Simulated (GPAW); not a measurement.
# 2H-CrTe2 monolayer: dipole along the normal against field, fitted and tested on a withheld row

System: 2H-CrTe2 monolayer, 2 Te and 1 Cr in the cell. Cell as run: a = 3.471, b = 3.471, c = 19.410 Å, angles 90.0, 90.0, 120.0°, 3 atoms. From the study “2H-CrTe2 monolayer in an electric field”.

Method: GPAW, PAW setups; layer in a repeated cell with vacuum, relaxation of atoms and in-plane cell; induced dipole against applied field (GPAW 26.7.0). Settings shared by all rows: cutoff 400 eV. The levels nearest the Fermi level on the mesh lie 0.525 eV apart, so the slab is gapped there: the smearing puts the Fermi level inside the gap, and from either face the ionisation energy is the work function plus 0.26 eV. Both are Kohn-Sham levels on the mesh, and semilocal gaps are too small, so the affinity tends to come out too large and the ionisation energy too small. The runs had no spin polarisation, so a magnetic state, which thin layers of d-metal atoms can have, wasn't tested. The layer's cell and atoms come from the relaxation; spin-orbit coupling and temperature are left out.

The table, with one value held back:

| field (V/Å) | dipole along the normal (e·Å) |
| --- | --- |
| -0.2 | -0.0713 |
| -0.1 | -0.0356 |
| -0.05 | -0.0178 |
| 0 | 0.0001 |
| 0.05 | 0.0178 |
| 0.1 | 0.0356 |
| 0.2 | ? |
| 0.3 | 0.1070 |

Fit the rows given and predict the dipole along the normal at field = 0.2 V/Å.

**Law.** In a weak field the induced dipole is proportional to the field, so the points should lie on a straight line whose intercept is the permanent dipole. In symbols, p = c0 + c1 F, with dipole along the normal in e·Å.

**Fit.** Least squares on 7 rows: the means are 0.0142857 for F and 0.00511429 for the value; the sums about the means are Sxx = 0.153571 and Sxy = 0.0547486. So c1 = Sxy/Sxx = 0.356502 and c0 = 0.00511429 − c1 × 0.0142857 = 2.1395e-5.

| field (V/Å) | computed | fit | computed − fit |
| --- | --- | --- | --- |
| -0.2 | -0.0713 | -0.07128 | -0.00002 |
| -0.1 | -0.0356 | -0.03563 | 0.00003 |
| -0.05 | -0.0178 | -0.01780 | 0.00000 |
| 0 | 0.0001 | 0.00002 | 0.00008 |
| 0.05 | 0.0178 | 0.01785 | -0.00005 |
| 0.1 | 0.0356 | 0.03567 | -0.00007 |
| 0.3 | 0.1070 | 0.10697 | 0.00003 |

The slope, 0.357 e Å²/V, is the response of the cell; times 14.40 eV Å it is a polarisability volume α of 5.13 Å³. Over the cell's area of 10.44 Å², 4πα/A = 6.18 Å, which in a slab model is d (1 − 1/ε).

**Prediction.** At field = 0.2 V/Å the law predicts 0.07132 e·Å. The computed value is 0.0713 e·Å, within one unit of its last digit of the prediction. The row lies between fitted rows, so this is an interpolation. The miss is of the size of the rounding of the printed values.

Measured cost of this study's runs, whether or not they are used above (GPAW, whole script, PBE, CrTe2, 3 atoms, k-mesh 9×9, cutoff 400 eV): 8 runs, 18 to 53 s each, on 1 thread of AMD EPYC 7B13 (Zen 3), shared host.

[Hosts, paths, dates, database ids (printed as entryN), source tags and the programs' standing remarks are cut or masked in the printed files.]
